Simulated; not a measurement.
```
! title: Phonons of Mo(100) film of 3 layers
! method: DFT LDA, scalar-relativistic, plane waves, PAW
! program: unnamed code
! settings of one run: cutoff 420 eV, 8×8×1 k-mesh, Methfessel-Paxton occupations, smearing width 0.2 eV, 2×2×1 q-mesh
! cost: 7 runs, 6.3 min in all on 4 threads of Arm Neoverse V1, shared host (the runs of this entry)
! notes: Values taken over the cell’s volume include its vacuum. The program’s warnings: eigensolver not converged, symmetry narrowed by fft grid and vibrations at or below zero. The structure is a hand-built model.
! phonon run of the rows without a label of their own: LDA, q 2×2×1, k 8×8×1
! softest mode on the q mesh: -104 cm⁻¹ at q = (0.5, 0.5, 0)
! highest frequency, solved or plainly interpolated: 322 cm⁻¹
CELL_PARAMETERS angstrom
2.95054 0.00000 0.00000
0.00000 2.95054 0.00000
0.00000 0.00000 30.10000
ATOMIC_POSITIONS crystal
Mo 0.00000 0.00000 0.18411
Mo 0.50000 0.50000 0.23505
Mo 0.00000 0.00000 0.28599
```

[Logs are printed without paths, hosts, clocks, repeated set-up lines and the standing remarks that a program may print on its own settings, such as how far it seeks lower states.]

[Hosts, paths, dates, database ids (printed as entryN), source tags and the programs' standing remarks are cut or masked in the printed files.]
